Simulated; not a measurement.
# Calculated records

**Honeycomb SnTe bilayer (AB) in a perpendicular field**

The cell holds 4 atoms: 2 Te and 2 Sn. Cell: a = 4.201 Å, b = 4.201 Å, c = 23.525 Å, α = 90.0°, β = 90.0°, γ = 120.0°. Regions: layer 1: honeycomb SnTe, 2 atoms (1 Te and 1 Sn); layer 2: honeycomb SnTe, 2 atoms (1 Te and 1 Sn). Vacuum lies along c.

| Item | Value |
| --- | --- |
| method | plane-wave DFT, LDA, built-in PAW (and 7 further levels or steps) |
| program | unnamed code |
| settings of one run | cutoff 420 eV, 12×12×1 k-mesh, smearing width 0.02585 eV, 2 layers, stack honeycomb SnTe bilayer (AB), PAW set soft 2 |
| cost | 16 runs, 6.9 min in all on 4 threads of Arm Neoverse V1, shared host (the runs of this entry) |
| notes | The program’s warnings: xc potential rough in thin density. Across the functionals the thickness runs from 8.20 to 8.29 Å; those runs use a coarser k-mesh, so they are to be compared with each other. Semilocal functionals give gaps that are too small, and excitons are not included. Spin-orbit coupling is left out, which matters for the bands of elements this heavy. |
| gap without field | 0.204 eV |
| ionisation energy, upper face | 3.86 eV |
| electron affinity, upper face | 3.66 eV |
| step between the vacuum levels | -0.913 eV |
| equivalent conductor thickness, atoms held | 8.27 Å |
| equivalent conductor thickness, LDA | 8.27 Å |
| equivalent conductor thickness, PBE | 8.29 Å |
| equivalent conductor thickness, r2SCAN | 8.20 Å |
| equivalent conductor thickness, HSE06 | 8.22 Å |

The induced dipole equals that of a perfect conductor 8.27 Å thick, while the outer atoms lie 5.52 Å apart; an out-of-plane ε follows only once a thickness t is chosen, by 1 − 1/ε = 8.27 Å / t. The two faces differ: the vacuum level above lies 0.91 eV lower than the one below.

[Hosts, paths, dates, database ids (printed as entryN), source tags and the programs' standing remarks are cut or masked in the printed files.]

[Maps of the electrostatic potential energy from the program leave out the sawtooth potential of an applied field or a dipole correction, so their vacuum need not be flat; planar profiles and work functions include it.]
